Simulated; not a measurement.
```
Li5SbCl2 (built on the sites of a database entry of Li5NCl2): the cell at rest
1.0
     2.23050    1.28778    9.35376
    -2.23050    1.28778    9.35376
     0.00000   -2.57556    9.35376
Li Sb Cl
5 1 2
Direct
  0.50000 0.50000 0.50000
  0.90768 0.90768 0.90768
  0.09232 0.09232 0.09232
  0.68871 0.68871 0.68871
  0.31129 0.31129 0.31129
  0.00000 0.00000 0.00000
  0.20752 0.20752 0.20752
  0.79248 0.79248 0.79248
# method: DFT PBEsol, scalar-relativistic, plane waves, PAW
# program: unnamed code
# settings of one run: cutoff 420 eV, 9×9×9 k-mesh, Methfessel-Paxton occupations, smearing width 0.2 eV
# cost: 4 runs, 63 s in all on 8 threads of Arm Neoverse V1, shared host (the runs of this entry)
# notes: The structure was built from a prototype and need not be the compound’s stable phase. Spin-orbit coupling is left out, which can matter for the heavy elements here. The starting cell was built on a prototype and not taken from a measurement, so the phase need not exist.
# space group after relaxation (within 0.01 Å): R-3m
# lattice constant a: 4.461 Å
# lattice constant b: 4.461 Å
# lattice constant c: 28.061 Å
# volume per atom: 20.2 Å³
```

[Logs are printed without paths, hosts, clocks, repeated set-up lines and the standing remarks that a program may print on its own settings, such as how far it seeks lower states.]

[Hosts, paths, dates, database ids (printed as entryN), source tags and the programs' standing remarks are cut or masked in the printed files.]
